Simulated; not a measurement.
Below: the electronic bands of NbSi2P4 bilayer, AB.

Level of theory: plane-wave DFT, PBE-D3(BJ), built-in PAW. Settings: cutoff 420 eV, 18×18×1 k-mesh, Fermi-Dirac occupations, smearing width 0.05 eV, 2 layers, stack NbSi2P4 bilayer (AB), PAW set soft 2. The program's warnings: xc potential rough in thin density. The first relaxation ran with spin and lost its moment, and the later runs have none; other magnetic states were not tried. Spin-orbit coupling is left out. The outer anions sit over the metal atoms, one of several polytypes of such layers and not the lowest for every compound.

Electronic bands along the path, in eV, zero at the Fermi level:

```csv
point,band 37,band 38,band 39,band 40,band 41,band 42,band 43,band 44
Γ,-0.40,-0.40,-0.38,-0.38,0.19,0.66,2.87,2.87
halfway,-1.19,-0.99,-0.98,-0.81,-0.17,-0.13,1.88,2.09
M,-1.52,-1.41,-0.63,-0.61,-0.13,-0.11,1.37,1.42
halfway,-1.50,-1.27,-0.99,-0.86,0.21,0.23,1.94,2.10
K,-1.45,-1.42,-0.65,-0.64,0.72,0.76,1.68,1.96
halfway,-1.07,-1.03,-0.98,-0.82,-0.15,-0.14,2.28,2.28
Γ,-0.40,-0.40,-0.38,-0.38,0.19,0.66,2.87,2.87
```

Read off the main features.

Of the bands kept, 2 cross the Fermi level on this path. An even count of 82 valence electrons could fill 41 bands, but bands overlap in energy here, so the system is a metal.

Measured cost of this study's runs, whether or not they are used above (NbSi2P4, 14 atoms), all on 4 threads of Arm Neoverse V1, shared host:

| run | level | k-mesh | cutoff | runs | wall time |
| --- | --- | --- | --- | --- | --- |
| cell relaxation | PBE-D3(BJ), spin-polarised | 12×12×1 | 420 eV | 1 | 11 min |
| SCF, bands and DOS | PBE-D3(BJ) | 18×18×1 | 420 eV | 2 | 93 to 98 s each |
| SCF and bands | PBE-D3(BJ) | 18×18×1 | 420 eV | 4 | 61 to 65 s each |
| relaxation of atoms | PBE-D3(BJ) | 12×12×1 | 420 eV | 2 | 40 to 41 s each |
| SCF and bands (altered settings) | revPBE+D3(BJ) | 18×18×1 | 600 eV | 1 | 1.7 min |

[Logs are printed without paths, hosts, clocks, repeated set-up lines and the standing remarks that a program may print on its own settings, such as how far it seeks lower states.]

[Hosts, paths, dates, database ids (printed as entryN), source tags and the programs' standing remarks are cut or masked in the printed files.]

[Maps of the electrostatic potential energy from the program leave out the sawtooth potential of an applied field or a dipole correction, so their vacuum need not be flat; planar profiles and work functions include it.]
